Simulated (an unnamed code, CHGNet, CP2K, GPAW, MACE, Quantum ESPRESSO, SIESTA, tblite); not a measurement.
**CP2K runs on random packing of Na45P55 (at. %) (65 atoms)**

Wanted: CP2K inputs and outputs for random packing of Na45P55 (at. %) (65 atoms), checked against a plane-wave reference.

Main program and level: CP2K 2026.2; the method is named at each step.

**1. The structure**

The cell holds 65 atoms: 29 Na and 36 P. Its edges and angles: a = 11.120 Å, b = 11.120 Å, c = 11.120 Å, α = 90.0°, β = 90.0°, γ = 90.0°. 65 atoms (29 Na, 36 P) packed at random in a cube at 2.15 g/cm³ and pushed apart as soft spheres; a start for melting by ab initio MD, not an equilibrated structure. Then every atom was moved at random, 0.05 Å r.m.s. a Cartesian component.

The yardstick, on the same geometry:

| Item | Value |
| --- | --- |
| method | Kohn-Sham DFT, PBE, PAW, plane waves (unnamed code); cutoff 420 eV, Γ point, fermi-dirac smearing of 0.05 eV; PAW set soft_2 |
| r.m.s. force component | 0.7795 eV/Å |
| longest force | 2.919 eV/Å |
| pressure | 3.044 GPa |
| SCF cycles | 11 |
| time | 18 s on 4 threads of Arm Neoverse V1, shared host |
| CPU time | 66 s |

**2. PBE, DZVP-MOLOPT-SR, 1200/50 Ry, diagonalisation**

Method: Kohn-Sham DFT, PBE, GTH-PBE pseudopotentials, Gaussian and plane waves, DZVP-MOLOPT-SR-GTH, diagonalisation.

Contents of input.inp:

```
&GLOBAL
  PROJECT cell
  RUN_TYPE ENERGY_FORCE
  PRINT_LEVEL LOW
&END GLOBAL
&FORCE_EVAL
  METHOD QS
  STRESS_TENSOR ANALYTICAL
  &DFT
    BASIS_SET_FILE_NAME BASIS_MOLOPT
    POTENTIAL_FILE_NAME GTH_POTENTIALS
    &MGRID
      CUTOFF 1200
      REL_CUTOFF 50
      NGRIDS 5
    &END MGRID
    &QS
      EPS_DEFAULT 1.0E-12
    &END QS
    &SCF
      SCF_GUESS ATOMIC
      EPS_SCF 5.0E-06
      MAX_SCF 200
      ADDED_MOS 38
      &DIAGONALIZATION
        ALGORITHM STANDARD
      &END DIAGONALIZATION
      &SMEAR ON
        METHOD FERMI_DIRAC
        ELECTRONIC_TEMPERATURE [K] 580
      &END SMEAR
      &MIXING
        METHOD BROYDEN_MIXING
        ALPHA 0.15
        NBROYDEN 12
      &END MIXING
      &PRINT
        &RESTART OFF
        &END RESTART
      &END PRINT
    &END SCF
    &XC
      &XC_FUNCTIONAL PBE
      &END XC_FUNCTIONAL
    &END XC
    &PRINT
      &MULLIKEN ON
      &END MULLIKEN
      &HIRSHFELD ON
        SHAPE_FUNCTION DENSITY
      &END HIRSHFELD
      &MO ON
        EIGENVALUES T
        OCCUPATION_NUMBERS T
        MO_INDEX_RANGE 210 233
        &EACH
          QS_SCF 0
        &END EACH
        ADD_LAST NUMERIC
      &END MO
    &END PRINT
  &END DFT
  &SUBSYS
    &CELL
      A 11.11950 0.00000 0.00000
      B 0.00000 11.11950 0.00000
      C 0.00000 0.00000 11.11950
    &END CELL
    &COORD
      SCALED
      Na 0.96906 0.77913 0.04266
      Na 0.43205 0.02577 0.61207
      Na 0.94372 0.06404 0.03190
      Na 0.21000 0.99836 0.19498
      Na 0.55331 0.74467 0.19161
      Na 0.72098 0.30797 0.97953
      Na 0.88706 0.31675 0.76432
      Na 0.41064 0.31145 0.18423
      Na 0.10424 0.81824 0.38423
      Na 0.12942 0.12751 0.74139
      Na 0.19847 0.06438 0.45646
      Na 0.81160 0.17016 0.22307
      Na 0.36733 0.89733 0.37189
      Na 0.47864 0.34497 0.94716
      Na 0.72024 0.02050 0.49861
      Na 0.03969 0.18165 0.31123
      Na 0.96241 0.00999 0.46180
      Na 0.32168 0.96007 0.96869
      Na 0.36469 0.67531 0.46691
      Na 0.59276 0.80266 0.48413
      Na 0.02725 0.58369 0.33366
      Na 0.52565 0.50157 0.52012
      Na 0.13162 0.89288 0.62761
      Na 0.30817 0.77484 0.14613
      Na 0.90357 0.93248 0.23611
      Na 0.84641 0.68478 0.84761
      Na 0.13082 0.84981 0.87191
      Na 0.70230 0.01762 0.04071
      Na 0.64071 0.35623 0.27545
      P 0.49710 0.81905 0.89907
      P 0.21104 0.24158 0.93765
      P 0.46091 0.07671 0.22810
      P 0.49484 0.70516 0.66194
      P 0.69809 0.29491 0.50096
      P 0.66373 0.54327 0.80537
      P 0.90516 0.90970 0.85656
      P 0.75495 0.11255 0.78570
      P 0.70632 0.78551 0.01155
      P 0.96774 0.32444 0.52666
      P 0.43258 0.10699 0.83941
      P 0.30555 0.22107 0.61219
      P 0.77029 0.71342 0.34410
      P 0.26781 0.40511 0.86169
      P 0.17931 0.21896 0.12940
      P 0.74419 0.51309 0.59038
      P 0.91819 0.38081 0.27642
      P 0.44397 0.45939 0.74962
      P 0.33310 0.85436 0.75838
      P 0.46251 0.18653 0.45015
      P 0.26210 0.41676 0.58566
      P 0.74019 0.56272 0.22225
      P 0.67134 0.92521 0.29838
      P 0.36656 0.48821 0.33972
      P 0.12232 0.50045 0.05756
      P 0.93160 0.01226 0.70023
      P 0.59414 0.18410 0.62840
[... 5 atom lines left out ...]
      P 0.89963 0.56093 0.07844
      P 0.48798 0.51561 0.13212
      P 0.15473 0.57954 0.54617
      P 0.20507 0.40721 0.23649
    &END COORD
    &KIND Na
      BASIS_SET DZVP-MOLOPT-SR-GTH-q9
      POTENTIAL GTH-PBE-q9
    &END KIND
    &KIND P
      BASIS_SET DZVP-MOLOPT-SR-GTH-q5
      POTENTIAL GTH-PBE-q5
    &END KIND
  &END SUBSYS
  &PRINT
    &FORCES ON
    &END FORCES
    &STRESS_TENSOR ON
    &END STRESS_TENSOR
  &END PRINT
&END FORCE_EVAL
```

Command:

```console
$ OMP_NUM_THREADS=1 cp2k.psmp -i input.inp > output.txt
```

Numbers of over 12 decimals in the logs are rounded to 6 here.

The program printed:

```text
CP2K| version string:                                       CP2K version 2026.2
 CP2K| Input file name                                                 input.inp
 GLOBAL| Basis set file name                                        BASIS_MOLOPT
 GLOBAL| Potential file name                                      GTH_POTENTIALS
 GLOBAL| Run type                                                   ENERGY_FORCE
 GLOBAL| Total number of message passing processes                             1
 GLOBAL| Number of threads for this process                                    1
 TOTAL NUMBERS AND MAXIMUM NUMBERS
  Total number of            - Atomic kinds:                                   2
                             - Atoms:                                         65
                             - Shell sets:                                    65
                             - Shells:                                       325
                             - Primitive Cartesian functions:                347
                             - Cartesian basis functions:                    765
                             - Spherical basis functions:                    729
  Maximum angular momentum of- Orbital basis functions:                        2
                             - Local part of the GTH pseudopotential:          2
                             - Non-local part of the GTH pseudopotential:      2
 SCF PARAMETERS         Density guess:                                    ATOMIC
                        max_scf:                                             200
                        eps_scf:                                        5.00E-06
                        added MOs                                        38    0
                        Mixing method:                            BROYDEN_MIXING
                                                charge density mixing in g-space
                        Smear method:                                FERMI_DIRAC
                        Electronic temperature [K]:                        580.0
                        Electronic temperature [a.u.]:                  1.84E-03
                        Accuracy threshold:                             1.00E-10
 Extrapolation method: initial_guess
 Number of electrons:                                                        441
 Number of occupied orbitals:                                                221
 Number of molecular orbitals:                                               259
 Number of orbital functions:                                                729
 Number of independent orbital functions:                                    729
 SCF WAVEFUNCTION OPTIMIZATION
  Step     Update method      Convergence         Total energy    Change
     1 NoMix/Diag. 0.15E+00     0.93897945     -1627.9728701542 -1.63E+03
     2 Broy./Diag. 0.15E+00     0.24663052     -1610.0364455449  1.79E+01
     3 Broy./Diag. 0.15E+00     0.34072024     -1614.9366358719 -4.90E+00
     4 Broy./Diag. 0.15E+00     0.20636691     -1618.7473568697 -3.81E+00
[...]
19 Broy./Diag. 0.15E+00     0.00000538     -1622.9150952679  4.44E-06
    20 Broy./Diag. 0.15E+00     0.00000204     -1622.9150582383  3.70E-05
  *** SCF run converged in    20 steps ***
  Electronic density on regular grids:       -440.9999999998        0.0000000002
  Core density on regular grids:              440.9999999997       -0.0000000003
  Total charge density on r-space grids:       -0.0000000001
  Total charge density g-space grids:          -0.0000000001
  Overlap energy of the core charge distribution:               1.32978e-09
  Self energy of the core charge distribution:              -4271.767992
  Core Hamiltonian energy:                                   1124.415969
  Hartree energy:                                            1793.197428
  Exchange-correlation energy:                               -268.745616
  Electronic entropic energy:                                  -0.014847
  Fermi energy:                                                 0.161540
  Total energy:                                             -1622.915058
  Total energy (extrapolated to T->0):                      -1622.907635
 MO| EIGENVALUES AND OCCUPATION NUMBERS
 MO|
 MO|  Index      Eigenvalue [a.u.]        Eigenvalue [eV]             Occupation
 MO|    210               0.136107               3.703647               1.999998
 MO|    211               0.139134               3.786016               1.999990
 MO|    212               0.142281               3.871655               1.999944
[...]
MO|    232               0.191866               5.220933               0.000000
 MO|    233               0.193095               5.254379               0.000000
 MO| Sum:                                                             441.000000
 MO| E(Fermi):            0.161540 a.u.          4.395719 eV
 !-----------------------------------------------------------------------------!
                     Mulliken Population Analysis
 #  Atom  Element  Kind  Atomic population                           Net charge
       1     Na       1          8.667337                              0.332663
       2     Na       1          8.807402                              0.192598
       3     Na       1          8.800915                              0.199085
[...]
64     P        2          5.199995                             -0.199995
      65     P        2          5.080700                             -0.080700
 # Total charge                            441.000000                  0.000000
 !-----------------------------------------------------------------------------!
 !-----------------------------------------------------------------------------!
                           Hirshfeld Charges
  #Atom  Element  Kind  Ref Charge     Population                    Net charge
      1       Na     1       9.000          8.885                         0.115
      2       Na     1       9.000          8.878                         0.122
      3       Na     1       9.000          8.899                         0.101
[...]
64       P      2       5.000          5.084                        -0.084
     65       P      2       5.000          5.039                        -0.039
  Total Charge                                                           -0.000
 !-----------------------------------------------------------------------------!
 ENERGY| Total FORCE_EVAL ( QS ) energy [hartree]          -1622.914949
 FORCES| Atomic forces [hartree/bohr]
 FORCES|   Atom     x               y               z               |f|
 FORCES|      1  1.27034178E-02 -3.52327960E-03  1.01798686E-02   1.66559313E-02
 FORCES|      2  4.04691645E-03 -3.85784611E-02  1.28303254E-02   4.08569754E-02
 FORCES|      3  2.08162986E-02  8.85801693E-03 -9.94455368E-03   2.47118777E-02
[...]
FORCES|     64 -1.04355126E-02 -1.97201721E-03  2.28705799E-02   2.52161100E-02
 FORCES|     65 -2.09815652E-02  7.56196111E-03 -4.17960241E-03   2.26909324E-02
 FORCES| Sum     1.63849909E-02  2.09300178E-04 -3.40816392E-03
 FORCES| Total atomic force                                       1.67370043E-02
 STRESS| Analytical stress tensor [bar]
 STRESS|                        x                   y                   z
 STRESS|      x        3.08256150827E+04   5.65028661448E+03  -3.41623875363E+03
 STRESS|      y        5.65028661448E+03   4.06742849714E+04  -5.87457412258E+03
 STRESS|      z       -3.41623875363E+03  -5.87457412258E+03   2.99828908606E+04
 STRESS| 1/3 Trace                                             3.38275969716E+04
```

Banners, paths, timers and routine set-up lines are dropped from the logs unmarked, and long logs keep their key lines alone; longer cuts are marked.

Numbers from this run, and their distance from the reference:

```
r.m.s. force component                  : 0.7985 eV/Å
r.m.s. difference of force components   : 108.6 meV/Å
longest difference of force vectors     : 393.2 meV/Å
force difference over r.m.s. force      : 13.93 %
slope of forces against the reference's : 1.015
correlation of force components         : 0.9908
pressure                                : 3.383 GPa
pressure difference                     : 0.3384 GPa
```

Length of the force difference by element (eV/Å):

```csv
element,atoms,mean,most
Na,29,0.26,0.39
P,36,0.066,0.11
```

The surroundings of P52, whose charge lies farthest from its element's mean, nearest first, numbered as they follow in the input and with coordinates relative to it.

```csv
atom,x,y,z,distance (Å),Hirshfeld charge (e),Fx,Fy,Fz (eV/Å)
P52,0.00,0.00,0.00,0.00,-0.28,-0.36,0.30,-1.05
Na15,0.54,1.06,2.23,2.52,0.15,0.34,0.63,1.17
Na20,-0.87,-1.36,2.07,2.62,0.14,0.76,0.07,-0.04
P42,1.10,-2.35,0.51,2.65,-0.14,0.45,-0.02,-0.26
Na25,2.58,0.08,-0.69,2.67,0.07,-0.01,-1.03,0.20
Na5,-1.31,-2.01,-1.19,2.68,0.13,0.16,0.04,-0.21
P32,-2.34,1.68,-0.78,2.99,-0.21,0.30,-0.35,0.86
Na28,0.34,1.03,-2.87,3.06,0.14,-1.31,-0.20,-0.29
Na12,1.56,2.72,-0.84,3.25,0.14,-0.67,0.40,0.69
```

Forces lie 14 % from the reference's.

The difference per atom is largest on Na (0.26 eV/Å on average, against 0.066 on P). The forces add up to 0.86 eV/Å instead of zero, usually a sign of too coarse a grid.

**3. PBE, DZVP-MOLOPT-SR, 420/50 Ry, diagonalisation**

Method: Kohn-Sham DFT, PBE, GTH-PBE pseudopotentials, Gaussian and plane waves, DZVP-MOLOPT-SR-GTH, diagonalisation.

Edit input.inp of step 2 so:

```diff
@@ -12,5 +12,4 @@
     &MGRID
-      CUTOFF 1200
+      CUTOFF 420
       REL_CUTOFF 50
-      NGRIDS 5
     &END MGRID
@@ -69,4 +68,27 @@
     &COORD
-      SCALED
-[... 65 atom lines left out: the same atoms as in the first run ...]
+      Na 10.77546 8.66354 0.47436
+      Na 4.80418 0.28655 6.80591
+      Na 10.49369 0.71209 0.35471
+      Na 2.33509 11.10126 2.16808
+      Na 6.15253 8.28036 2.13061
+      Na 8.01694 3.42447 10.89188
+      Na 9.86366 3.52210 8.49886
+      Na 4.56611 3.46317 2.04855
+      Na 1.15910 9.09842 4.27245
+      Na 1.43909 1.41785 8.24389
+      Na 2.20689 0.71587 5.07561
+      Na 9.02459 1.89209 2.48043
+      Na 4.08453 9.97786 4.13523
+      Na 5.32224 3.83589 10.53195
+      Na 8.00871 0.22795 5.54429
+      Na 0.44133 2.01986 3.46072
+      Na 10.70152 0.11108 5.13499
+      Na 3.57692 10.67550 10.77135
+      Na 4.05517 7.50911 5.19181
+      Na 6.59119 8.92518 5.38328
+[... 41 atom lines left out ...]
+      P 10.00344 6.23726 0.87221
+      P 5.42609 5.73333 1.46911
+      P 1.72052 6.44420 6.07314
+      P 2.28028 4.52797 2.62965
     &END COORD
```

Command:

```console
$ OMP_NUM_THREADS=2 cp2k.psmp -i input.inp > output.txt
```

The program printed:

```text
CP2K| version string:                                       CP2K version 2026.2
 CP2K| Input file name                                                 input.inp
 GLOBAL| Basis set file name                                        BASIS_MOLOPT
 GLOBAL| Potential file name                                      GTH_POTENTIALS
 GLOBAL| Run type                                                   ENERGY_FORCE
 GLOBAL| Total number of message passing processes                             1
 GLOBAL| Number of threads for this process                                    2
[... lines left out ...]
                        Smear method:                                FERMI_DIRAC
[... lines left out ...]
 Number of electrons:                                                        441
[... lines left out ...]
  Step     Update method    Convergence         Total energy    Change
[... lines left out ...]
  *** SCF run converged in    20 steps ***
[... lines left out ...]
  Fermi energy:                                                 0.161016
  Total energy:                                             -1622.993636
  Total energy (extrapolated to T->0):                      -1622.986219
[... lines left out ...]
 MO| E(Fermi):            0.161016 a.u.          4.381468 eV
[... lines left out ...]
     65       P      2       5.000          5.039                        -0.039
  Total Charge                                                           -0.000
 !-----------------------------------------------------------------------------!
 ENERGY| Total FORCE_EVAL ( QS ) energy [hartree]          -1622.993530
 FORCES| Atomic forces [hartree/bohr]
 FORCES|   Atom     x               y               z               |f|
 FORCES|      1  2.81782070E-02 -2.81393509E-03  1.91614308E-02   3.41919583E-02
 FORCES|      2 -9.54200989E-05 -1.47617699E-02  5.44380311E-03   1.57338472E-02
 FORCES|      3  1.56973851E-02  1.31076203E-02  1.31158645E-02   2.42949277E-02
[...]
FORCES|     64 -1.08291776E-02 -2.03747862E-03  2.24580026E-02   2.50156808E-02
 FORCES|     65 -2.09593821E-02  7.69583444E-03 -4.05792588E-03   2.26933543E-02
 FORCES| Sum     8.76971329E-02  3.75432237E-02  8.51292757E-02
 FORCES| Total atomic force                                       1.27856460E-01
 STRESS| Analytical stress tensor [bar]
 STRESS|                        x                   y                   z
 STRESS|      x        3.28561763850E+04   5.74517436985E+03  -3.52517779018E+03
 STRESS|      y        5.74517436985E+03   4.42427112547E+04  -5.94251494886E+03
 STRESS|      z       -3.52517779018E+03  -5.94251494886E+03   3.19725770202E+04
 STRESS| 1/3 Trace                                             3.63571548866E+04
```

Numbers from this run, and their distance from the reference:

```yaml
r_m_s_force_component: 0.8637 eV/Å
r_m_s_difference_of_force_components: 424.2 meV/Å
longest_difference_of_force_vectors: 1577 meV/Å
force_difference_over_r_m_s_force: 54.43 %
slope_of_forces_against_the_reference_s: 0.9658
correlation_of_force_components: 0.8734
pressure: 3.636 GPa
pressure_difference: 0.5913 GPa
energy_less_the_same_level_run_s: -32.9 meV/atom
r_m_s_force_difference_from_the_same_level_run: 443 meV/Å
```

This is a coarse setting, run to see what it loses.

Against the first run (14 %), the force difference from the reference is 54 %: the grid matters here.

The difference per atom is largest on Na (1.0 eV/Å on average, against 0.070 on P). The forces add up to 6.6 eV/Å instead of zero, usually a sign of too coarse a grid.

(Part 1 of 2 ends here.)

[Also dropped from logs without a mark: logging warnings of Python, and SIESTA's first energy breakdown and zero terms.]

[Logs are printed without paths, hosts, clocks, repeated set-up lines and the standing remarks that a program may print on its own settings, such as how far it seeks lower states.]

[Hosts, paths, dates, database ids (printed as entryN), source tags and the programs' standing remarks are cut or masked in the printed files.]

[This study's Quantum ESPRESSO runs used version 7.5.]
